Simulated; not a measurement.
# Offsets and T(E) for GaN/AlN, part 2 of 5

Aim: the band alignment of GaN/AlN and what a thin layer of the second crystal passes. The lead is GaN zinc blende(001) and the layer set into it AlN zinc blende(001), on a common net of side 3.217 Å (+0.0 % and +3.4 % against typed lattice constants near PBE's). Layer spacings come from each crystal relaxed along the normal on that net, and the joins take bond lengths estimated from both crystals. The first steps treat the bulk crystals alone. PBEsol has lattice constants of its own, so the true strain differs. A measured valence offset exists (0.60 eV, GaN higher) and is compared at the end.

PBEsol DFT, plane waves, PAW files (the session's first sound run).

So far. Step 3 (Band edges, strain -0.0001, crystal GaN zinc …): The searched edges give 1.57 eV, as on the mesh.

## Step 4: Relaxing along the normal, strain 0.034, crystal AlN zinc blende(001)

System of this step: AlN. Symmetry: I-4m2, No. 119, tetragonal system. The conventional cell has a = 3.217 Å, b = 3.217 Å, c = 4.295 Å, α = 90.00°, β = 90.00°, γ = 90.00°. Al has 4 N at 1.93 Å nearest. Nearest to N lie 4 Al at 1.93 Å. Farther neighbours and most contacts between anions are not listed.

The crystal is held to the common net and relaxed along the normal.

Contents of input.yaml:

```yaml
crystal:
  lattice:
    - [3.217, 0.0, 0.0]
    - [0.0, 3.217, 0.0]
    - [0.0, 0.0, 4.2953324789]
  atoms:
    - { symbol: Al, position: [0.0, 0.0, 0.0] }
    - { symbol: "N", position: [0.5, 0.0, 0.25] }
    - { symbol: Al, position: [0.5, 0.5, 0.5] }
    - { symbol: "N", position: [0.0, 0.5, 0.75] }
kpoints:
  mp_grid: { grid: [8, 8, 6] }
scf:
  occupations: { method: fixed }
  max_iter: 120
hamiltonian:
  xc: pbesol
output: {}
relax:
  f_tol: 0.01
  max_steps: 40
  cell: { fix: [a, b, angles] }
```

Started as:

```bash
dft run input.yaml --threads 4 --pin off --max-ram 10240MiB --backend cpu --events-out ev --progress --plain --runs-dir out
```

Numbers of over 12 decimals in the logs are rounded to 6 here.

The program printed:

```text
[...]
Crystal: 4 atoms, lattice volume = 44.453 Å³
Basis set: ecut = 420 eV, 855 PW (Γ), exchange–correlation on 48×48×60 points (8 copies of the dense FFT grid, shifted against one another)
Bands: 12, of which v1, the nominal top of the filled ones, is band 8 counted from 1 (7 counted from 0)
Symmetry: 16 space group operations
[...]
k-points: 60 of 384 (time reversal used)
[...]
SCF iter   1: F=—  HF=-1811.719024 eV  |F-HF|=—  |Δ(HF+E_count)|=         —  Δρ=9.91e-3  dr2=4.78e-2  ethr=1.77e-3  ⟨swp⟩=4.8  Hψ=3953  notcnv=0  defer=78
[...]
SCF iter   6: F=-1811.705703 eV  HF=-1811.705703 eV  |F-HF|=5.25e-11  |Δ(HF+E_count)|=   8.76e-9  Δρ=5.92e-7  dr2=5.48e-11  ethr=7.81e-11  ⟨swp⟩=1.7  Hψ=2159  notcnv=0
SCF 1 converged in 6 iterations: F = -1811.705703 eV  dr2 = 5.48e-11
[...]
relax step   1: F+E_penalty+E_count = -1811.70570295 eV  Δ(F+E_penalty+E_count) = +0.000e0 eV  max|allowed force component| = 2.060e-16 eV/Å  Δτ_max = 0.0000 Å  P = -10.611 GPa  Ω = 44.453 Å³  fix = [a, b, alpha, beta, gamma]  reactions: a -12.780, b -12.780 GPa  (6 SCF iters, dr2 threshold 1.00e-7 eV, accepted)
Crystal: 4 atoms, lattice volume = 43.768 Å³
Basis set: ecut = 420 eV, 847 PW (Γ), exchange–correlation on 48×48×60 points (8 copies of the dense FFT grid, shifted against one another)
[...]
SCF iter   5: F=-1811.727486 eV  HF=-1811.727486 eV  |F-HF|=4.19e-10  |Δ(HF+E_count)|=   2.09e-7  Δρ=2.21e-6  dr2=1.13e-9  ethr=2.50e-9  ⟨swp⟩=3.2  Hψ=1878  notcnv=0
SCF 2 converged in 5 iterations: F = -1811.727486 eV  dr2 = 1.13e-9
[...]
relax step   2: F+E_penalty+E_count = -1811.72748621 eV  Δ(F+E_penalty+E_count) = -2.178e-2 eV  max|allowed force component| = 1.197e-16 eV/Å  Δτ_max = 0.0000 Å  P = -8.158 GPa  Ω = 43.768 Å³  energy of the carried Pulay correction = +2.146e-3 eV  fix = [a, b, alpha, beta, gamma]  reactions: a -10.777, b -10.777 GPa  (5 SCF iters, dr2 threshold 4.00e-7 eV, accepted)
Crystal: 4 atoms, lattice volume = 43.172 Å³
Basis set: ecut = 420 eV, 837 PW (Γ), exchange–correlation on 48×48×60 points (8 copies of the dense FFT grid, shifted against one another)
[...]
SCF iter   5: F=-1811.734829 eV  HF=-1811.734829 eV  |F-HF|=1.38e-10  |Δ(HF+E_count)|=   1.58e-7  Δρ=1.98e-6  dr2=9.74e-10  ethr=2.29e-9  ⟨swp⟩=2.0  Hψ=2166  notcnv=0
SCF 3 converged in 5 iterations: F = -1811.734829 eV  dr2 = 9.74e-10
[...]
relax step   3: F+E_penalty+E_count = -1811.73482918 eV  Δ(F+E_penalty+E_count) = -7.343e-3 eV  max|allowed force component| = 1.071e-16 eV/Å  Δτ_max = 0.0000 Å  P = -5.908 GPa  Ω = 43.172 Å³  energy of the carried Pulay correction = +4.043e-3 eV  fix = [a, b, alpha, beta, gamma]  reactions: a -8.858, b -8.858 GPa  (5 SCF iters, dr2 threshold 4.00e-7 eV, accepted)
[...]
relax step   4: F+E_penalty+E_count = -1811.73167931 eV  Δ(F+E_penalty+E_count) = +3.150e-3 eV  max|allowed force component| = 1.036e-16 eV/Å  Δτ_max = 0.0000 Å  P = -6.040 GPa  Ω = 43.172 Å³  fix = [a, b, alpha, beta, gamma]  reactions: a -8.945, b -8.945 GPa  stress off target by 2.30e-1 GPa on what of the cell is left free  SCF on the basis re-selected at this cell (its energy is not comparable with the rows above)  (5 SCF iters)
[...]
relax step   5: F+E_penalty+E_count = -1811.73186435 eV  Δ(F+E_penalty+E_count) = -1.850e-4 eV  max|allowed force component| = 1.106e-16 eV/Å  Δτ_max = 0.0000 Å  P = -5.858 GPa  Ω = 43.125 Å³  energy of the carried Pulay correction = +1.515e-4 eV  fix = [a, b, alpha, beta, gamma]  reactions: a -8.788, b -8.788 GPa  (4 SCF iters, dr2 threshold 1.32e-7 eV, accepted)
[...]
SCF iter   4: F=-1811.731717 eV  HF=-1811.731717 eV  |F-HF|=1.52e-11  |Δ(HF+E_count)|=  4.52e-11  Δρ=2.92e-7  dr2=2.66e-11  ethr=1.00e-12  ⟨swp⟩=2.4  Hψ=2637  notcnv=0
SCF 6 converged in 4 iterations: F = -1811.731717 eV  dr2 = 2.66e-11
relax step   6: F+E_penalty+E_count = -1811.73171678 eV  Δ(F+E_penalty+E_count) = +1.476e-4 eV  max|allowed force component| = 1.145e-16 eV/Å  Δτ_max = 0.0000 Å  P = -5.861 GPa  Ω = 43.125 Å³  fix = [a, b, alpha, beta, gamma]  reactions: a -8.789, b -8.789 GPa  stress off target by 6.64e-3 GPa on what of the cell is left free  SCF on the basis re-selected at this cell (its energy is not comparable with the rows above)  (4 SCF iters)
[...]
SCF converged after 4 iterations
Free energy (F): -1811.731717 eV
[...]
Internal energy: -1811.731717 eV  (E = F + TS)
E sigma→0 (E₀):  -1811.731717 eV
Fermi energy:    6.753845 eV
[...]
--- Stress (GPa, compression-positive) ---
       -8.788726       0.000000       0.000000
        0.000000      -8.788726       0.000000
        0.000000       0.000000      -0.006644
  P = ⅓ Tr σ = -5.8614 GPa (-58.614 kbar)
--- Relaxed structure (4 steps of the walk, 4 accepted, 2 SCFs on fresh bases) ---
[...]
cell:  # Å, volume = 43.1249 Å³
    - [3.217, 0, 0]
    - [0, 3.217, 0]
    - [0, 0, 4.167025]
  atoms:
    - { symbol: Al, position: [0, 0, 0] }
    - { symbol: N, position: [0.5, 0, 0.250000] }
    - { symbol: Al, position: [0.5, 0.5, 0.500000] }
    - { symbol: N, position: [0, 0.5, 0.750000] }
```

Elapsed: 3.3 s, on 4 threads of Arm Neoverse V2, shared host; peak memory 0.34 GiB; 12 s of CPU time.

The steps of the relaxation:

| step | energy less that of the first step (eV) | largest force component (eV/Å) | pressure (GPa) | volume (Å³) |
| --- | --- | --- | --- | --- |
| 1 | 0.0000 | 0.0000 | -10.61 | 44.45 |
| 2 | -0.0218 | 0.0000 | -8.16 | 43.77 |
| 3 | -0.0291 | 0.0000 | -5.91 | 43.17 |
| 4* | -0.0260 | 0.0000 | -6.04 | 43.17 |
| 5 | -0.0262 | 0.0000 | -5.86 | 43.12 |
| 6* | -0.0260 | 0.0000 | -5.86 | 43.12 |

Relaxation steps marked * repeat the geometry before them on a plane-wave basis chosen anew for their cell, so energy and pressure can jump there.

Forces are held to the 16 operations that the run works with; a distortion that breaks them can't arise in this run.

| conventional cell, symmetrised | before | after | change |
| --- | --- | --- | --- |
| a (Å) | 3.217 | 3.217 | +0.0 % |
| b (Å) | 3.217 | 3.217 | +0.0 % |
| c (Å) | 4.295 | 4.167 | -3.0 % |
| volume (Å³/atom) | 11.11 | 10.78 | -3.0 % |

The relaxed structure:

```xyz
4
Lattice="3.2170 0.0000 0.0000 0.0000 3.2170 0.0000 0.0000 0.0000 4.1670" Properties=species:S:1:pos:R:3 pbc="T T T"
Al    0.0000    0.0000    0.0000
N     1.6085    0.0000    1.0418
Al    1.6085    1.6085    2.0835
N     0.0000    1.6085    3.1253
```

This step gave:

```yaml
free_energy: -1811.7317 eV
fermi_energy: 6.754 eV
pressure: -5.861 GPa
```

## Step 5: Band edges, strain 0.034, crystal AlN zinc blende(001)

The band edges of the next crystal.

input.yaml, as its differences from that of step 4:

```diff
@@ -4,3 +4,3 @@
     - [0.0, 3.217, 0.0]
-    - [0.0, 0.0, 4.2953324789]
+    - [0.0, 0.0, 4.1670247487]
   atoms:
@@ -12,2 +12,3 @@
   mp_grid: { grid: [8, 8, 6] }
+  band_path: { path: [VBM, CBM], npoints: 24 }
 scf:
@@ -17,6 +18,7 @@
   xc: pbesol
-output: {}
-relax:
-  f_tol: 0.01
-  max_steps: 40
-  cell: { fix: [a, b, angles] }
+output:
+  eigenvalues: true
+checkpoint:
+  write: AlN.run
+  compress: false
+  write_wavefunctions: false
```

The program printed:

```text
[...]
Crystal: 4 atoms, lattice volume = 43.125 Å³
Basis set: ecut = 420 eV, 837 PW (Γ)
Bands: 12, of which v1, the nominal top of the filled ones, is band 8 counted from 1 (7 counted from 0)
Symmetry: 16 space group operations
[...]
k-points: 60 of 384 (time reversal used)
[...]
SCF iter   1: F=—  HF=-1811.744951 eV  |F-HF|=—  |Δ(HF+E_count)|=         —  Δρ=1.00e-2  dr2=4.70e-2  ethr=1.77e-3  ⟨swp⟩=4.9  Hψ=3983  notcnv=0  defer=88
[...]
SCF iter   6: F=-1811.731656 eV  HF=-1811.731656 eV  |F-HF|=5.32e-11  |Δ(HF+E_count)|=   7.15e-9  Δρ=6.03e-7  dr2=4.62e-11  ethr=5.16e-11  ⟨swp⟩=2.5  Hψ=3306  notcnv=0
SCF 1 converged in 6 iterations: F = -1811.731656 eV  dr2 = 4.62e-11
[...]
SCF converged after 6 iterations
Free energy (F): -1811.731656 eV
[...]
Internal energy: -1811.731656 eV  (E = F + TS)
E sigma→0 (E₀):  -1811.731656 eV
Fermi energy:    6.753866 eV
[...]
--- Band table (eV; the first three rows and the last of 60) ---
  k-point 0: bands = [... 4 lower, 4.3292, 6.4484, 6.4484, 6.7539, 9.5365, 10.3316, 13.9065, 18.6270]
  k-point 1: bands = [... 4 lower, 4.4465, 6.0810, 6.2735, 6.2735, 10.0629, 11.0772, 14.1265, 18.0732]
  k-point 2: bands = [... 4 lower, 4.7812, 4.8883, 5.8273, 5.8273, 11.3726, 12.2848, 14.7747, 16.9196]
  k-point 59: bands = [... 4 lower, 3.1092, 3.1092, 3.8201, 3.8201, 13.0370, 13.0370, 17.4966, 17.4966]
```

It took 1.8 s on 4 threads; peak memory 0.31 GiB.

Numbers from this step:

| Property | Result |
| --- | --- |
| gap on the k-mesh | 2.783 eV |
| gap on path | 2.783 eV, by band count; negative where bands overlap |
| edge places on path | 0, 0 1/A along the path |

Levels at VBM (eV): -4.50, -2.42, -2.42, -0.31, -0.31, 0.00, 2.78, 3.58, 7.15.

The searched edges give 2.78 eV, as on the mesh.

## Step 6: Transmission through the layer, stack GaN 16 / AlN 2, barrier thickness 2.11 Å

This step: PBEsol DFT, plane waves, PAW files; ballistic transmission by layer matching, the first crystal as both leads.

System of this step: GaN (16) / AlN (2). The cell holds 18 atoms: 9 N, 8 Ga and 1 Al. Cell: a = 3.217 Å, b = 3.217 Å, c = 19.979 Å, α = 85.4°, β = 85.4°, γ = 90.0°. Regions: 0: GaN, 16 atoms (8 N and 8 Ga); 1: AlN, 2 atoms (1 N and 1 Al). The structure's axis is c.

The layer is set into the first crystal, whose middle serves as both leads. T(E) is solved over a window about the lead's gap, at the wavevectors (0, 0).

Contents of input.yaml:

```yaml
crystal:
  lattice:
    - [3.217, 0.0, 0.0]
    - [0.0, 3.217, 0.0]
    - [1.6085, 1.6085, 19.8487044043]
  atoms:
    - { symbol: "N", position: [0.5, 0.0, 0.0] }
    - { symbol: Ga, position: [0.4720314077, 0.4720314077, 0.0559371846] }
    - { symbol: "N", position: [-0.0559371846, 0.4440628154, 0.1118743691] }
    - { symbol: Ga, position: [-0.0839057769, -0.0839057769, 0.1678115537] }
    - { symbol: "N", position: [0.3881256309, -0.1118743691, 0.2237487383] }
    - { symbol: Ga, position: [0.3601570386, 0.3601570386, 0.2796859229] }
    - { symbol: "N", position: [-0.1678115537, 0.3321884463, 0.3356231074] }
    - { symbol: Ga, position: [-0.195780146, -0.195780146, 0.391560292] }
    - { symbol: "N", position: [0.2762512617, -0.2237487383, 0.4474974766] }
    - { symbol: Ga, position: [0.2482826694, 0.2482826694, 0.5034346612] }
    - { symbol: "N", position: [-0.2796859229, 0.2203140771, 0.5593718457] }
    - { symbol: Ga, position: [-0.3076545152, -0.3076545152, 0.6153090303] }
    - { symbol: "N", position: [0.1643768926, -0.3356231074, 0.6712462149] }
    - { symbol: Ga, position: [0.1364083003, 0.1364083003, 0.7271833995] }
    - { symbol: "N", position: [-0.391560292, 0.108439708, 0.783120584] }
    - { symbol: Ga, position: [-0.4195288843, -0.4195288843, 0.8390577686] }
    - { symbol: "N", position: [0.053130292, -0.446869708, 0.893739416] }
    - { symbol: Al, position: [0.0268878692, 0.0268878692, 0.9462242616] }
kpoints:
  mp_grid: { grid: [8, 8, 1] }
scf:
  occupations: { method: fixed }
  max_iter: 120
hamiltonian:
  xc: pbesol
output:
  eigenvalues: true
  transmission:
    leads: [[7, 9]]
    kpoints: [[0.0, 0.0]]
    e_range: [-1.5, 3.6]
    de: 0.06
  write_potential: true
  write_density: true
  volumetric_format: npy
```

The program printed:

```text
Warning: crystal.symmetry: narrowed to the stabiliser of the k-point mesh — unitary ops 4 → 1; excluded 3 operations that carry a point of the 8×8×1 mesh (shift [0, 0, 0]) off the mesh (the run samples exactly the mesh kpoints.mp_grid names, as under crystal.symmetry.detect: false, and its converged state has the mesh's symmetry, not the crystal's; ε∞, the Born charges and the force constants of a linear response (`dielectric:` by the response, `phonons.method: dfpt`) are averaged over those of the crystal's operations that the state keeps within a tolerance, where `mesh_tensors`, `unaveraged_element` or `gamma_mean_max_change_ev_ang2` stands beside them; [rest of the remark cut]
[...]
Crystal: 18 atoms, lattice volume = 205.416 Å³
Basis set: ecut = 420 eV, 4015 PW (Γ)
Bands: 94, of which v1, the nominal top of the filled ones, is band 76 counted from 1 (75 counted from 0)
Symmetry: 1 space group operations
k-points: 34 of 64 (time reversal used)
[...]
SCF iter   1: F=—  HF=-33888.583227 eV  |F-HF|=—  |Δ(HF+E_count)|=         —  Δρ=1.20e-2  dr2=2.97e-1  ethr=1.77e-3  ⟨swp⟩=4.9  Hψ=10012  notcnv=0  defer=522
[...]
SCF iter   8: F=-33888.498278 eV  HF=-33888.498278 eV  |F-HF|=4.91e-9  |Δ(HF+E_count)|=   1.19e-8  Δρ=1.90e-6  dr2=4.24e-9  ethr=6.58e-11  ⟨swp⟩=3.0  Hψ=6131  notcnv=0
SCF 1 converged in 8 iterations: F = -33888.498278 eV  dr2 = 4.24e-9
[...]
transmission: 3 of 26 steps passed
transmission: 11 of 26 steps passed
transmission: 19 of 26 steps passed
transmission: 26 of 26 steps passed
SCF converged after 8 iterations
Free energy (F): -33888.498278 eV
[...]
Internal energy: -33888.498278 eV  (E = F + TS)
E sigma→0 (E₀):  -33888.498278 eV
Fermi energy:    9.228080 eV
[...]
--- Band table (eV; the first three rows and the last of 34) ---
  k-point 0: bands = [... 72 lower, 8.8119, 9.1418, 9.1431, 9.2281, 10.9866, 12.1690, 12.3801, 12.4199, ... 14 higher]
  k-point 1: bands = [... 72 lower, 8.8558, 8.9512, 9.0300, 9.0918, 11.8502, 12.5126, 12.7185, 12.9086, ... 14 higher]
  k-point 2: bands = [... 72 lower, 8.6681, 8.7241, 8.7404, 8.9213, 13.0796, 13.1693, 13.3386, 13.8479, ... 14 higher]
  k-point 33: bands = [... 72 lower, 6.4969, 6.5169, 6.6166, 6.6203, 12.3890, 12.6137, 12.8045, 13.4168, ... 14 higher]
--- Transmission ---
  basis      : 89 plane waves across, 26 finite elements along
  points     : 1, as listed
  energies   : 86 from -1.500000 to 3.600000 eV about the Fermi level, 0.060000 eV apart; the leads are filled to 0.879270 eV, and channels, transmission and decay are at 0.900000 eV
  crystal 0  : Ga1N1, at the sites [7, 9], period 2.2206 Å, over 17.76 Å; its Hamiltonian steps by up to 1.3 meV
    offset         : up to 0.0000 Å between an atom of the period and one for which it stands
    channels       : 0.000000e0 a spin
    conductance    : none, the energies end too early or step too widely for 300 K: set another output.transmission.e_range or a lower de, or, where they end at an eighth of basis.ecutwfc, a higher one
    slowest decay  : 0.1224 /Å at (0.0000, 0.0000)
  junction   : crystal 0 to crystal 0, 9.95 to 27.58 Å
    transmission   : 0.000000e0 a spin
[...]
```

Run time: 20 s. Hardware: 4 threads; peak memory 0.97 GiB; 79 s of CPU time.

A gap read on the k-mesh alone can miss the band edges.

This step gave:

```yaml
free_energy: -33888.4983 eV
fermi_energy: 9.228 eV
gap_on_the_k_mesh: 1.759 eV
potential_step_in_the_lower_lead: 1.3 meV
slowest_decay_in_the_lead_at_its_filling_level: 0.1224 Å⁻¹
```

One spin. The transmission, mean over the listed wavevectors by energy, zero at the highest filled level on the SCF mesh:

| energy (eV) | transmission, mean over the listed wavevectors |
| --- | --- |
| -1.380 | 2.27 |
| -1.200 | 2.22 |
| -1.020 | 2.17 |
| -0.780 | 2.07 |
| -0.600 | 1.96 |
| -0.420 | 1.79 |
| -0.180 | 1.36 |
| 0.000 | 0.649 |
| 0.180 | 0 |
| 0.420 | 0 |
| 0.600 | 0 |
| 0.780 | 0 |
| 1.020 | 0 |
| 1.200 | 0 |
| 1.380 | 0 |
| 1.620 | 0 |
| 1.800 | 0.663 |
| 1.980 | 0.789 |
| 2.220 | 0.846 |
| 2.400 | 0.866 |
| 2.580 | 0.876 |
| 2.640 | 0.878 |
| 2.820 | 0.868 |
| 3.000 | 0.654 |
| 3.180 | 1.32 |
| 3.420 | 1.76 |
| 3.600 | 1.84 |

Lower lead, k parallel (0, 0); values up to 1.5 1/Å, a degenerate pair printed once or twice; energies at which all values exceed this have no row. Table of Im kz of the slowest decaying states by energy, zero at the highest filled level on the SCF mesh:

| energy (eV) | decay 1 (Å⁻¹) | decay 2 (Å⁻¹) | decay 3 (Å⁻¹) | decay 4 (Å⁻¹) |
| --- | --- | --- | --- | --- |
| -1.380 | 0.892 | - | - | - |
| -1.200 | 0.871 | - | - | - |
| -1.020 | 0.850 | - | - | - |
| -0.780 | 0.821 | - | - | - |
| -0.600 | 0.800 | - | - | - |
| -0.420 | 0.779 | - | - | - |
| -0.180 | 0.751 | - | - | - |
| 0.000 | 0.0784 | 0.0785 | 0.730 | - |
| 0.180 | 0.0604 | 0.214 | 0.214 | 0.708 |
| 0.420 | 0.102 | 0.308 | 0.308 | 0.679 |
| 0.600 | 0.116 | 0.359 | 0.359 | 0.656 |
| 0.780 | 0.122 | 0.401 | 0.401 | 0.633 |
| 1.020 | 0.120 | 0.447 | 0.447 | 0.601 |
| 1.200 | 0.110 | 0.477 | 0.477 | 0.576 |
| 1.380 | 0.0918 | 0.503 | 0.503 | 0.549 |
| 1.620 | 0.0319 | 0.512 | 0.533 | 0.533 |
| 1.800 | 0.482 | 0.554 | 0.554 | 1.28 |
| 1.980 | 0.450 | 0.572 | 0.572 | 1.25 |
| 2.220 | 0.403 | 0.594 | 0.594 | 1.21 |
| 2.400 | 0.363 | 0.608 | 0.608 | 1.17 |
| 2.580 | 0.317 | 0.622 | 0.622 | 1.14 |
| 2.820 | 0.241 | 0.637 | 0.637 | 1.10 |
| 3.000 | 0.159 | 0.648 | 0.648 | 1.07 |
| 3.180 | 0.658 | 0.658 | 1.04 | 1.50 |
| 3.420 | 0.669 | 0.669 | 0.999 | 1.48 |
| 3.600 | 0.676 | 0.676 | 0.967 | 1.46 |

Lower lead, k parallel (0, 0). Table of Re kz of states that move upwards by energy, zero at the highest filled level on the SCF mesh:

| energy (eV) | channel 1 (Å⁻¹) | channel 2 (Å⁻¹) | channel 3 (Å⁻¹) |
| --- | --- | --- | --- |
| -1.50 | -0.685 | -0.685 | -0.364 |
| -1.32 | -0.627 | -0.627 | -0.332 |
| -1.14 | -0.569 | -0.569 | -0.299 |
| -0.96 | -0.510 | -0.510 | -0.266 |
| -0.78 | -0.449 | -0.449 | -0.232 |
| -0.60 | -0.384 | -0.384 | -0.198 |
| -0.42 | -0.312 | -0.312 | -0.162 |
| -0.24 | -0.226 | -0.226 | -0.124 |
| -0.12 | -0.148 | -0.148 | -0.0944 |
| 0.00 | -0.0576 | - | - |
| 0.06 | -0.0284 | - | - |
| 0.24 | - | - | - |
| 0.42 | - | - | - |
| 0.60 | - | - | - |
| 0.78 | - | - | - |
| 0.96 | - | - | - |
| 1.14 | - | - | - |
| 1.32 | - | - | - |
| 1.50 | - | - | - |
| 1.68 | 0.0356 | - | - |
| 1.86 | 0.0957 | - | - |
| 2.04 | 0.137 | - | - |
| 2.22 | 0.172 | - | - |
| 2.34 | 0.195 | - | - |
| 2.52 | 0.228 | - | - |
| 2.70 | 0.260 | - | - |
| 2.88 | 0.292 | - | - |
| 3.06 | 0.324 | - | - |
| 3.24 | -1.27 | 0.357 | - |
| 3.42 | -1.18 | 0.390 | - |
| 3.60 | -1.11 | 0.424 | - |

At the listed wavevectors the lead's channels close after +0.06 eV and open again at +1.68 eV (grid energies). Its valence band reaches above the zero since the cell's top filled level lies under the lead's edge, as confinement in a finite cell can make it. At +1.88 eV, 0.2 eV over the upper of these grid energies, the mean transmission is 0.74, and at -0.14 eV it is 1.2. In the worse lead the potential repeats within 1.3 meV, which the program lets pass.

(Part 2 of 5 ends here.)

[Logs are printed without paths, hosts, clocks, repeated set-up lines and the standing remarks that a program may print on its own settings, such as how far it seeks lower states.]

[Hosts, paths, dates, database ids (printed as entryN), source tags and the programs' standing remarks are cut or masked in the printed files.]
